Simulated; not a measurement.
System: MoSeS (2H monolayer (Janus)).

The cell holds 3 atoms: 1 Mo, 1 S and 1 Se. Its edges and angles: a = 3.252 Å, b = 3.252 Å, c = 29.700 Å, α = 90.0°, β = 90.0°, γ = 120.0°. Vacuum lies along c.

```
Mo S Se
1.0
     3.25164    0.00000    0.00000
    -1.62582    2.81600    0.00000
     0.00000    0.00000   29.70000
Mo S Se
1 1 1
Direct
  0.33333 0.66667 0.50296
  0.66667 0.33333 0.55439
  0.66667 0.33333 0.44561
```

The structure was relaxed with PBE. The runs that relaxed it are not among those shown. PAW set soft_2, made with PBE.

Gaps computed with an electronic-structure code without a self-energy: PBE 1.55 eV, r2SCAN 1.63 eV and HSE06 2.01 eV.

**Question.** Estimate the G0W0@PBE gap with 9×9×1 mesh, 712 empty bands, screening to 110 eV, default PAW files.

About 2.27 eV: on its mesh the run moves the gap from 1.55 eV by +0.72 eV. A band edge moves to another state on the way. Among the scalar-relativistic levels given, HSE06 is nearest (−0.26 eV). Bands and cutoff are finite, so the gap is not at the basis limit. The miss can reach some tenths of an eV and take either sign; the mesh is an error of its own. The mesh in the plane is coarse for a sheet; gap and any exciton binding can still move on denser ones. The many-body steps are scalar-relativistic: spin-orbit coupling is not in them.

Measured cost of this study's runs, whether or not they are used above (MoSeS, 3 atoms), all on 1 × NVIDIA H100 80GB HBM3 (shared by up to 6 runs) with 3 threads of AMD EPYC 7R13 (Zen 3), shared host:

| run | level | k-mesh | cutoff | empty bands | screening cutoff | frequencies | wall time |
| --- | --- | --- | --- | --- | --- | --- | --- |
| SCF and bands | PBE | 6×6×1 | 420 eV | – | – | – | 10 s |
| G0W0 | PBE | 9×9×1 | 420 eV | 712 | 110 eV | contour deformation | 2.4 min |
| SCF and bands | HSE06 | 6×6×1 | 420 eV | – | – | – | 21 s |
| SCF and bands | r2SCAN | 9×9×1 | 500 eV | – | – | – | 10 s |

[Paths, hosts, dates, memory and timing lines, banners, echoed tables and standing remarks are left out of the program output.]

[Logs are printed without paths, hosts, clocks, repeated set-up lines and the standing remarks that a program may print on its own settings, such as how far it seeks lower states.]

[Runs of the session that timed out or met a known fault of the program may be left out.]

[Cells called generated may have been cut or substituted from an entry of the Crystallography Open Database or the Materials Project.]

[Hosts, paths, dates, database ids (printed as entryN), source tags and the programs' standing remarks are cut or masked in the printed files.]
